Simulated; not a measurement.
# The 1T-SbSI bilayer (AA) between two gates, part 2 of 4

How does the 1T-SbSI bilayer (AA) take up charge from its gate?

Plane-wave DFT, PBE-D3(BJ), built-in PAW (the session's first sound run).

So far. Step 2 (Relaxation): The lattice constant a goes from 4.137 to 4.024 Å.

## (3) Gated layer, added electrons 0, start network

The slab is cut off from its images along the normal. A charged sheet stands for each gate, the layer takes the opposite charge, and a barrier ahead of the sheet keeps electrons from leaking to it. The uncharged case sets the zero; a dense mesh is needed because few carriers fill a small part of the zone.

File input.yaml:

```yaml
crystal:
  lattice:
    - [4.0236632984, 0.0, 0.0]
    - [-2.0118316492, 3.4845946327, 0.0]
    - [0.0, 0.0, 48.8460437879]
  atoms:
    - { symbol: I, position: [0.6666666667, 0.3333333333, 0.3981898736] }
    - { symbol: Sb, position: [0.0, 0.0, 0.4421135559] }
    - { symbol: S, position: [0.3333333333, 0.6666666667, 0.4693574387] }
    - { symbol: I, position: [0.6666666667, 0.3333333333, 0.5306665447] }
    - { symbol: Sb, position: [0.0, 0.0, 0.5745723663] }
    - { symbol: S, position: [0.3333333333, 0.6666666667, 0.6018101264] }
  periodic: [true, true, false]
  symmetry: { detect: true }
kpoints:
  mp_grid: { grid: [42, 42, 1] }
  band_path:
    path: [[0, 0, 0], [0.5, 0, 0], [0.33333333, 0.33333333, 0], [0, 0, 0]]
    npoints: 16
hamiltonian:
  xc: pbe
  dispersion: d3bj
scf:
  occupations: { method: fermi_dirac, width: 0.02585 }
  convergence: { dr2_threshold: 1.0e-10 }
output:
  forces: true
  eigenvalues: true
  dos: { projected: true, e_range: [-3, 3], de: 0.01 }
  write_potential: true
  write_density: true
  volumetric_format: npy
  elf: true
external_charges:
  - { charge: 0, barrier: 10, axis: 3, height: 31.896, sigma: 0.25 }
  - { charge: 0, barrier: 10, axis: 3, height: 16.95, sigma: 0.25 }
```

Launch:

```sh
$ dft run input.yaml --threads 4 --pin off --max-ram 12288MiB --backend cpu --events-out ev --progress --plain --runs-dir out
```

Numbers of over 12 decimals in the logs are rounded to 6 here.

The log of the run:

```text
[...]
Crystal: 6 atoms, lattice volume = 684.862 Å³
Basis set: ecut = 420 eV, 13447 PW (Γ), exchange–correlation on 54×54×720 points (8 copies of the dense FFT grid, shifted against one another)
Bands: 46, of which v1, the nominal top of the filled ones, is band 38 counted from 1 (37 counted from 0)
Symmetry: 6 space group operations
[...]
k-points: 169 of 1764 (time reversal used)
[...]
SCF iter   1: F=—  HF=-29802.181401 eV  |F-HF|=—  |Δ(HF+E_count)|=         —  Δρ=1.01e-3  dr2=3.60e-2  ethr=1.77e-3  ⟨swp⟩=21.4  Hψ=61335  notcnv=0  defer=40
[...]
SCF iter  13: F=-29802.177528 eV  HF=-29802.177528 eV  |F-HF|=1.69e-9  |Δ(HF+E_count)|=   1.37e-9  Δρ=7.47e-8  dr2=9.83e-11  ethr=1.00e-12  ⟨swp⟩=23.2  Hψ=66261  notcnv=0
SCF 1 converged in 13 iterations: F = -29802.177528 eV  dr2 = 9.83e-11
  Residual-converged pass: ⟨swp⟩=1.0  Hψ=8468  notcnv=0  max |occ|·‖R‖ = 7.0e-9 eV (tolerance 1.0e-8 eV)  dr2=9.83e-11  dr2_onsite=4.29e-12  max |Δocc| = 1.0e-20
[...]
NSCF: frozen V_eff on 49 k-points
WARN: The output density's exchange-correlation potential varies sharply where the density is thin. Do not read a vacuum level from v_tot or v_xc, or from such a field of the output density. On a cell that repeats whose density bears no net charge and no dipole along the vacuum's axis use v_es (v_loc + v_h of the components); under efield.dipole_correction with no amplitude use v_es + v_field, which holds any externa [...]
SCF converged after 13 iterations
Free energy (F): -29802.177528 eV
[...]
Internal energy: -29802.177528 eV  (E = F + TS)
E sigma→0 (E₀):  -29802.177528 eV
Fermi energy:    -4.730811 eV
[...]
--- Forces (eV/Å), atoms and charges each counted from 1 ---
  atom   1  I      0.00000000     0.00000000     0.20318234
  atom   2  Sb    -0.00000000     0.00000000     0.01067565
  atom   3  S      0.00000000    -0.00000000    -0.00420771
  atom   4  I      0.00000000     0.00000000     0.00291747
  atom   5  Sb    -0.00000000     0.00000000    -0.01682709
  atom   6  S      0.00000000    -0.00000000    -0.09090062
  external charge   1     0.00000000     0.00000000     0.10822117
  external charge   2     0.00000000     0.00000000    -0.21306038
  max |Σ_I F_I| component, the external charges' with the atoms': 8.28e-7 eV/Å
--- Band table (eV; the first three rows and the last of 169) ---
  k-point 0: bands = [... 34 lower, -6.3018, -6.0342, -6.0342, -5.8989, -4.1055, -3.6755, -3.4441, -3.4441, ... 4 higher]
  k-point 1: bands = [... 34 lower, -6.2855, -6.0460, -6.0363, -5.8668, -4.0838, -3.6781, -3.4340, -3.4241, ... 4 higher]
  k-point 2: bands = [... 34 lower, -6.3139, -6.0425, -6.0348, -5.7937, -4.0321, -3.6751, -3.4042, -3.3821, ... 4 higher]
  k-point 168: bands = [... 34 lower, -7.0414, -7.0021, -6.3195, -5.7997, -2.7225, -2.6320, -2.1010, -2.0647, ... 4 higher]
```

The job ended after 3.9 min (4 threads of Arm Neoverse V2, shared host; peak memory 3.5 GiB).

In the SCF lines HF is the Harris–Foulkes energy and dr2 the Hartree energy of the density residual, in eV; the loop may stop once dr2 is under the threshold and the program's other checks hold. Hψ counts applications of the Hamiltonian.

Numbers from this step:

```
gap on the k-mesh                                                                   : 1.325 eV
gap along the path                                                                  : 1.328 eV
smallest direct gap along the path                                                  : 1.561 eV
gap, the smaller of path and mesh                                                   : 1.325 eV
potential beyond the upper barrier and gate, less the barrier, from the Fermi level : 5.151 eV
```

Running mean over a fixed 2.6 Å (it still follows the layers) of the planar mean; beyond a gate it holds the 10 eV model barrier. Table of electron's electrostatic potential energy less the Fermi level by z:

| z (Å) | electron's electrostatic potential energy less the Fermi level (eV) |
| --- | --- |
| 4 | 14.3 |
| 6 | 14.3 |
| 8 | 14.3 |
| 10 | 14.3 |
| 12 | 14.3 |
| 14 | 14.3 |
| 16 | 13.0 |
| 18 | 3.26 |
| 20 | -2.33 |
| 22 | -5.47 |
| 24 | 0.529 |
| 26 | -1.02 |
| 28 | -4.62 |
| 30 | -0.180 |
| 32 | 10.5 |
| 34 | 15.2 |
| 36 | 15.2 |
| 38 | 15.2 |
| 40 | 15.2 |
| 42 | 15.2 |
| 44 | 15.2 |

The density of states has structure finer than the step of the table below, so its rows give means over 0.2 eV, whole bins alone (the curve runs from -3 to 2.62 eV). Peaks (eV: height): -2.88: 10.5, -2.73: 11.4, -2.40: 15.2, -2.16: 9.87, 1.50: 9.94, 2.34: 16.6, 2.37: 22.0.

Table of density of states by energy, zero at the Fermi level of the run, which the smearing sets inside the gap; means over each step:

| energy (eV) | density of states (states/eV a cell) |
| --- | --- |
| -2.8 | 7.90 |
| -2.6 | 3.48 |
| -2.4 | 6.80 |
| -2.2 | 8.35 |
| -2.0 | 5.60 |
| -1.8 | 4.33 |
| -1.6 | 4.40 |
| -1.4 | 6.12 |
| -1.2 | 4.26 |
| -1.0 | 4.76 |
| -0.8 | 3.02 |
| -0.6 | 0.0772 |
| -0.4 | 0 |
| -0.2 | 0 |
| 0.0 | 0 |
| 0.2 | 0 |
| 0.4 | 0 |
| 0.6 | 0.0840 |
| 0.8 | 1.26 |
| 1.0 | 2.92 |
| 1.2 | 3.04 |
| 1.4 | 4.07 |
| 1.6 | 5.42 |
| 1.8 | 4.77 |
| 2.0 | 5.21 |
| 2.2 | 7.46 |
| 2.4 | 10.4 |

Projected DOS per atom over height of the atomic layer and energy from the Fermi level. Layers: I Sb S I Sb S from below.

Values in states/eV, 22 rows by 6 columns, each cell a mean:
```
0.24 1.06 0.61 0.54 2.51 1.19
0.80 3.43 1.75 0.41 2.00 0.94
0.44 1.90 0.85 0.25 1.28 0.51
0.32 1.48 0.56 0.32 1.42 0.47
0.33 1.46 0.49 0.46 1.49 0.44
0.30 1.09 0.31 0.22 0.84 0.18
0.38 1.28 0.31 0.08 0.33 0.09
0.15 0.45 0.06 0.01 0.03 0.01
0.00 0.00 0.00 0.00 0.00 0.00
0.00 0.00 0.00 0.00 0.00 0.00
0.00 0.00 0.00 0.00 0.00 0.00
0.00 0.00 0.00 0.00 0.00 0.00
0.00 0.00 0.00 0.01 0.01 0.02
0.07 0.05 0.13 0.77 0.51 1.25
0.64 0.45 1.13 1.15 0.56 1.13
1.00 0.50 1.09 1.41 0.37 0.88
1.32 0.34 0.71 1.54 0.15 0.51
1.46 0.13 0.46 1.60 0.10 0.49
2.22 0.23 0.99 2.79 0.15 1.44
1.78 0.25 0.97 2.37 0.12 1.43
1.70 0.13 0.77 0.88 0.26 0.88
2.58 0.20 1.35 0.76 0.38 1.13
```
Columns: height of the atomic layer (Å) from 19.4 to 29.4 (not evenly spaced); rows upwards: energy from the Fermi level (eV) from -2.98 to 2.62.

Electronic bands along the path, in eV, zero at the Fermi level of the run, which the smearing sets inside the gap:

| point | band 35 | band 36 | band 37 | band 38 | band 39 | band 40 | band 41 | band 42 |
| --- | --- | --- | --- | --- | --- | --- | --- | --- |
| Γ | -1.57 | -1.30 | -1.30 | -1.17 | 0.63 | 1.06 | 1.29 | 1.29 |
| halfway | -1.85 | -1.55 | -1.35 | -0.91 | 0.92 | 1.41 | 2.00 | 2.24 |
| M | -2.13 | -2.07 | -1.81 | -1.52 | 0.97 | 1.47 | 2.33 | 2.34 |
| halfway | -2.43 | -2.26 | -1.45 | -1.21 | 1.69 | 1.91 | 2.31 | 2.38 |
| K | -2.31 | -2.27 | -1.59 | -1.07 | 2.01 | 2.10 | 2.63 | 2.67 |
| halfway | -2.06 | -1.90 | -1.06 | -0.77 | 1.33 | 1.64 | 1.96 | 2.13 |
| Γ | -1.57 | -1.30 | -1.30 | -1.17 | 0.63 | 1.06 | 1.29 | 1.29 |

Force by atom:

| atom | x (eV/Å) | y (eV/Å) | z (eV/Å) | size |
| --- | --- | --- | --- | --- |
| I1 | 0.000 | 0.000 | 0.203 | 0.203 |
| Sb2 | 0.000 | 0.000 | 0.011 | 0.011 |
| S3 | 0.000 | 0.000 | -0.004 | 0.004 |
| I4 | 0.000 | 0.000 | 0.003 | 0.003 |
| Sb5 | 0.000 | 0.000 | -0.017 | 0.017 |
| S6 | 0.000 | 0.000 | -0.091 | 0.091 |

ELF in the ca plane at fractional y = 0.000, with atoms of Sb within 0.2 Å of it. It is the smooth field of the valence electrons, not physical close to the nuclei.

Ten even steps from '0' (0.00) to '9' (0.76), each cell a mean:
```
00000000000000002541003431000000002541003431
00000000000012222454234431000012222454234421
00000000001356664345444443200146654345444443
00000000013689997433334676410379987433345677
00000000024799999631135788610489998621136889
00000000025899999731126898610489999621136899
00000000014799998532235787510389998522235788
00000000002478876434444555300268875344444555
00000000000134433455444432100124433454444432
00000000000000112453113431000000112552013431
00000000000000002541002431000000003540002431
```
Columns run along c (16.0 Å, from fractional 0.29 to 0.62 of the cell), rows up along a (4.0 Å). Atoms in or near the plane, at fractional coordinates: Sb at (0.44, 0.00), Sb at (0.57, 0.00).

Electrostatic potential energy in the ca plane at fractional y = 0.000, with atoms of Sb within 0.2 Å of it. With pseudopotentials it is smooth inside the atoms' cores, unlike the true potential.

Values in eV, 6 rows by 16 columns, each cell a mean:
```
 10  10   8   0  -1  -2 -15 -32 -19  -2   0  -1  -4 -28 -30  -6
 10  10   8   0  -2  -3  -6 -16  -7  -2  -1  -2  -3 -11 -13  -3
 10  10   8   0  -3  -8  -4  -3  -4  -3  -1  -7  -6  -3  -3  -4
 10  10   8   0  -3  -7  -4  -5  -4  -2  -1  -5  -5  -4  -4  -3
 10  10   8   0  -1  -3  -8 -23 -11  -2   0  -2  -3 -17 -19  -4
 10  10   8   0   0  -2 -17 -32 -21  -2   0  -1  -5 -29 -31  -7
```
Columns run along c (16.0 Å, from fractional 0.29 to 0.62 of the cell; values clipped at the 3rd and 97th percentile), rows up along a (4.0 Å). Atoms in or near the plane, at fractional coordinates: Sb at (0.44, 0.00), Sb at (0.57, 0.00).

Valence density in the ca plane at fractional y = 0.000, with atoms of Sb within 0.2 Å of it. It is the smooth field of the valence electrons, not physical close to the nuclei.

Values in e/Å³, 6 rows by 16 columns, each cell a mean:
```
 0  0  0  0  0  0  0  6  1  0  0  0  0  3  4  0
 0  0  0  0  0  0  0  0  0  0  0  0  0  0  0  0
 0  0  0  0  0  0  0  0  0  0  0  0  0  0  0  0
 0  0  0  0  0  0  0  0  0  0  0  0  0  0  0  0
 0  0  0  0  0  0  0  1  0  0  0  0  0  1  1  0
 0  0  0  0  0  0  1 10  1  0  0  0  0  5  7  0
```
Columns run along c (16.0 Å, from fractional 0.29 to 0.62 of the cell), rows up along a (4.0 Å). Atoms in or near the plane, at fractional coordinates: Sb at (0.44, 0.00), Sb at (0.57, 0.00).

The gap, the smaller of path and mesh, is 1.325 eV.

## (4) Gated layer, added electrons 0.5×10¹³ per cm²

input.yaml, as its differences from that of step 3:

```diff
@@ -14,2 +14,3 @@
   symmetry: { detect: true }
+total_charge: -0.00701
 kpoints:
@@ -28,3 +29,2 @@
   eigenvalues: true
-  dos: { projected: true, e_range: [-3, 3], de: 0.01 }
   write_potential: true
@@ -32,5 +32,6 @@
   volumetric_format: npy
-  elf: true
 external_charges:
   - { charge: 0, barrier: 10, axis: 3, height: 31.896, sigma: 0.25 }
+  - { charge: 0.003505, axis: 3, height: 33.396, sigma: 0.33 }
   - { charge: 0, barrier: 10, axis: 3, height: 16.95, sigma: 0.25 }
+  - { charge: 0.003505, axis: 3, height: 15.45, sigma: 0.33 }
```

The log of the run:

```text
[...]
Crystal: 6 atoms, lattice volume = 684.862 Å³
Basis set: ecut = 420 eV, 13447 PW (Γ), exchange–correlation on 54×54×720 points (8 copies of the dense FFT grid, shifted against one another)
Bands: 46, of which v1, the nominal top of the filled ones, is band 38 counted from 1 (37 counted from 0)
Symmetry: 6 space group operations
[...]
k-points: 169 of 1764 (time reversal used)
[...]
SCF iter   1: F=—  HF=-29803.161898 eV  |F-HF|=—  |Δ(HF+E_count)|=         —  Δρ=1.56e-2  dr2=4.27e0  ethr=3.10e-3  ⟨swp⟩=22.5  Hψ=60134  notcnv=0
[...]
SCF iter  16: F=-29802.205879 eV  HF=-29802.205879 eV  |F-HF|=1.31e-9  |Δ(HF+E_count)|=   2.71e-9  Δρ=5.89e-8  dr2=3.08e-11  ethr=1.00e-12  ⟨swp⟩=27.2  Hψ=66753  notcnv=0
SCF 1 converged in 16 iterations: F = -29802.205879 eV  dr2 = 3.08e-11
[...]
SCF converged after 16 iterations
Free energy (F): -29802.205879 eV
[...]
Internal energy: -29802.205459 eV  (E = F + TS)
E sigma→0 (E₀):  -29802.205669 eV
Entropy (-TS):   -0.000420 eV (-0.070 meV/atom)
Fermi energy:    -3.929484 eV
[...]
--- Forces (eV/Å), atoms and charges each counted from 1 ---
  atom   1  I      0.00000000     0.00000000     0.20566788
  atom   2  Sb    -0.00000000     0.00000000     0.01010356
  atom   3  S     -0.00000000    -0.00000000    -0.00392619
  atom   4  I      0.00000000     0.00000000     0.00956871
  atom   5  Sb     0.00000000     0.00000000    -0.02851084
  atom   6  S      0.00000000    -0.00000000    -0.08698425
  external charge   1     0.00000000     0.00000000     0.10955592
  external charge   2     0.00000000     0.00000000    -0.00007900
  external charge   3     0.00000000     0.00000000    -0.21547677
  external charge   4     0.00000000     0.00000000     0.00007872
  max |Σ_I F_I| component, the external charges' with the atoms': 2.24e-6 eV/Å
--- Band table (eV; the first three rows and the last of 169) ---
  k-point 0: bands = [... 34 lower, -6.1482, -5.9125, -5.9125, -5.7685, -3.9492, -3.5550, -3.2886, -3.2886, ... 4 higher]
  k-point 1: bands = [... 34 lower, -6.1476, -5.9249, -5.9145, -5.7359, -3.9276, -3.5560, -3.2785, -3.2698, ... 4 higher]
  k-point 2: bands = [... 34 lower, -6.1580, -5.9208, -5.9106, -5.6631, -3.8762, -3.5504, -3.2487, -3.2299, ... 4 higher]
  k-point 168: bands = [... 34 lower, -6.9110, -6.8755, -6.1729, -5.6728, -2.5765, -2.4911, -1.9483, -1.9389, ... 4 higher]
```

It took 4.2 min on 4 threads; peak memory 3.5 GiB.

This step gave:

```yaml
energy_at_zero_smearing: -29802.2057 eV
potential_beyond_the_upper_barrier_and_gate_less_the_barrier_from_the_fermi_level: 4.323 eV
```

Electronic bands along the path, in eV, zero at the Fermi level:

| point | band 35 | band 36 | band 37 | band 38 | band 39 | band 40 | band 41 | band 42 |
| --- | --- | --- | --- | --- | --- | --- | --- | --- |
| Γ | -2.22 | -1.98 | -1.98 | -1.84 | -0.02 | 0.37 | 0.64 | 0.64 |
| halfway | -2.50 | -2.22 | -2.00 | -1.59 | 0.27 | 0.73 | 1.35 | 1.59 |
| M | -2.78 | -2.73 | -2.49 | -2.19 | 0.32 | 0.80 | 1.67 | 1.69 |
| halfway | -3.10 | -2.93 | -2.10 | -1.90 | 1.04 | 1.23 | 1.65 | 1.72 |
| K | -2.98 | -2.95 | -2.24 | -1.74 | 1.35 | 1.44 | 1.98 | 1.99 |
| halfway | -2.72 | -2.57 | -1.71 | -1.45 | 0.68 | 0.96 | 1.31 | 1.47 |
| Γ | -2.22 | -1.98 | -1.98 | -1.84 | -0.02 | 0.37 | 0.64 | 0.64 |

Force by atom:

| atom | x (eV/Å) | y (eV/Å) | z (eV/Å) | size |
| --- | --- | --- | --- | --- |
| I1 | 0.000 | 0.000 | 0.206 | 0.206 |
| Sb2 | 0.000 | 0.000 | 0.010 | 0.010 |
| S3 | 0.000 | 0.000 | -0.004 | 0.004 |
| I4 | 0.000 | 0.000 | 0.010 | 0.010 |
| Sb5 | 0.000 | 0.000 | -0.029 | 0.029 |
| S6 | 0.000 | 0.000 | -0.087 | 0.087 |

Against the uncharged case this takes +0.80 V.

## (5) Gated layer, added electrons -0.5×10¹³ per cm²

input.yaml, as its differences from that of step 4:

```diff
@@ -14,3 +14,3 @@
   symmetry: { detect: true }
-total_charge: -0.00701
+total_charge: 0.00701
 kpoints:
@@ -34,4 +34,4 @@
   - { charge: 0, barrier: 10, axis: 3, height: 31.896, sigma: 0.25 }
-  - { charge: 0.003505, axis: 3, height: 33.396, sigma: 0.33 }
+  - { charge: -0.003505, axis: 3, height: 33.396, sigma: 0.33 }
   - { charge: 0, barrier: 10, axis: 3, height: 16.95, sigma: 0.25 }
-  - { charge: 0.003505, axis: 3, height: 15.45, sigma: 0.33 }
+  - { charge: -0.003505, axis: 3, height: 15.45, sigma: 0.33 }
```

The log of the run:

```text
[...]
Crystal: 6 atoms, lattice volume = 684.862 Å³
Basis set: ecut = 420 eV, 13447 PW (Γ), exchange–correlation on 54×54×720 points (8 copies of the dense FFT grid, shifted against one another)
Bands: 46, of which v1, the nominal top of the filled ones, is band 38 counted from 1 (37 counted from 0)
Symmetry: 6 space group operations
[...]
k-points: 169 of 1764 (time reversal used)
[...]
--- Band table (eV; the first three rows and the last of 169) ---
  k-point 0: bands = [... 34 lower, -6.4212, -6.1886, -6.1886, -6.0410, -4.2239, -3.8284, -3.5661, -3.5661, ... 4 higher]
  k-point 1: bands = [... 34 lower, -6.4184, -6.1998, -6.1906, -6.0088, -4.2024, -3.8295, -3.5560, -3.5471, ... 4 higher]
  k-point 2: bands = [... 34 lower, -6.4310, -6.1969, -6.1835, -5.9360, -4.1514, -3.8240, -3.5262, -3.5067, ... 4 higher]
  k-point 168: bands = [... 34 lower, -7.1835, -7.1468, -6.4459, -5.9456, -2.8500, -2.7633, -2.2242, -2.2108, ... 4 higher]
[key lines of the parts left out:]
SCF converged after 16 iterations
Free energy (F): -29802.139612 eV
Fermi energy:    -5.515768 eV
```

Run time: 4.5 min. Hardware: 4 threads; peak memory 3.5 GiB; 18 min of CPU time.

Against the uncharged case this takes -0.78 V.

## (6) Gated layer, added electrons 2×10¹³ per cm²

input.yaml, as its differences from that of step 5:

```diff
@@ -14,3 +14,3 @@
   symmetry: { detect: true }
-total_charge: 0.00701
+total_charge: -0.028042
 kpoints:
@@ -34,4 +34,4 @@
   - { charge: 0, barrier: 10, axis: 3, height: 31.896, sigma: 0.25 }
-  - { charge: -0.003505, axis: 3, height: 33.396, sigma: 0.33 }
+  - { charge: 0.014021, axis: 3, height: 33.396, sigma: 0.33 }
   - { charge: 0, barrier: 10, axis: 3, height: 16.95, sigma: 0.25 }
-  - { charge: -0.003505, axis: 3, height: 15.45, sigma: 0.33 }
+  - { charge: 0.014021, axis: 3, height: 15.45, sigma: 0.33 }
```

The log of the run:

```text
[...]
Crystal: 6 atoms, lattice volume = 684.862 Å³
Basis set: ecut = 420 eV, 13447 PW (Γ), exchange–correlation on 54×54×720 points (8 copies of the dense FFT grid, shifted against one another)
Bands: 46, of which v1, the nominal top of the filled ones, is band 38 counted from 1 (37 counted from 0)
Symmetry: 6 space group operations
[...]
k-points: 169 of 1764 (time reversal used)
[...]
--- Band table (eV; the first three rows and the last of 169) ---
  k-point 0: bands = [... 34 lower, -5.6891, -5.5397, -5.5397, -5.3676, -3.4887, -3.1861, -2.8311, -2.8311, ... 4 higher]
  k-point 1: bands = [... 34 lower, -5.6915, -5.5547, -5.5417, -5.3340, -3.4674, -3.1841, -2.8210, -2.8133, ... 4 higher]
  k-point 2: bands = [... 34 lower, -5.6991, -5.5480, -5.5364, -5.2610, -3.4173, -3.1733, -2.7912, -2.7757, ... 4 higher]
  k-point 168: bands = [... 34 lower, -6.5138, -6.4883, -5.7418, -5.2837, -2.1457, -2.0748, -1.5531, -1.5005, ... 4 higher]
[key lines of the parts left out:]
SCF converged after 17 iterations
Free energy (F): -29802.283299 eV
Fermi energy:    -3.405590 eV
```

Run time: 4.3 min. Hardware: 4 threads; peak memory 3.5 GiB.

Electronic bands along the path, in eV, zero at the Fermi level:

| point | band 35 | band 36 | band 37 | band 38 | band 39 | band 40 | band 41 | band 42 |
| --- | --- | --- | --- | --- | --- | --- | --- | --- |
| Γ | -2.28 | -2.13 | -2.13 | -1.96 | -0.08 | 0.22 | 0.57 | 0.57 |
| halfway | -2.57 | -2.37 | -2.09 | -1.73 | 0.18 | 0.60 | 1.28 | 1.50 |
| M | -2.86 | -2.84 | -2.63 | -2.32 | 0.23 | 0.66 | 1.57 | 1.60 |
| halfway | -3.23 | -3.07 | -2.17 | -2.06 | 0.96 | 1.10 | 1.54 | 1.62 |
| K | -3.11 | -3.08 | -2.34 | -1.88 | 1.26 | 1.33 | 1.85 | 1.91 |
| halfway | -2.85 | -2.69 | -1.78 | -1.61 | 0.62 | 0.80 | 1.24 | 1.36 |
| Γ | -2.28 | -2.13 | -2.13 | -1.96 | -0.08 | 0.22 | 0.57 | 0.57 |

Against the uncharged case this takes +1.33 V.

(Part 2 of 4 ends here.)

[Logs are printed without paths, hosts, clocks, repeated set-up lines and the standing remarks that a program may print on its own settings, such as how far it seeks lower states.]

[Hosts, paths, dates, database ids (printed as entryN), source tags and the programs' standing remarks are cut or masked in the printed files.]

[Maps of the electrostatic potential energy from the program leave out the sawtooth potential of an applied field or a dipole correction, so their vacuum need not be flat; planar profiles and work functions include it.]
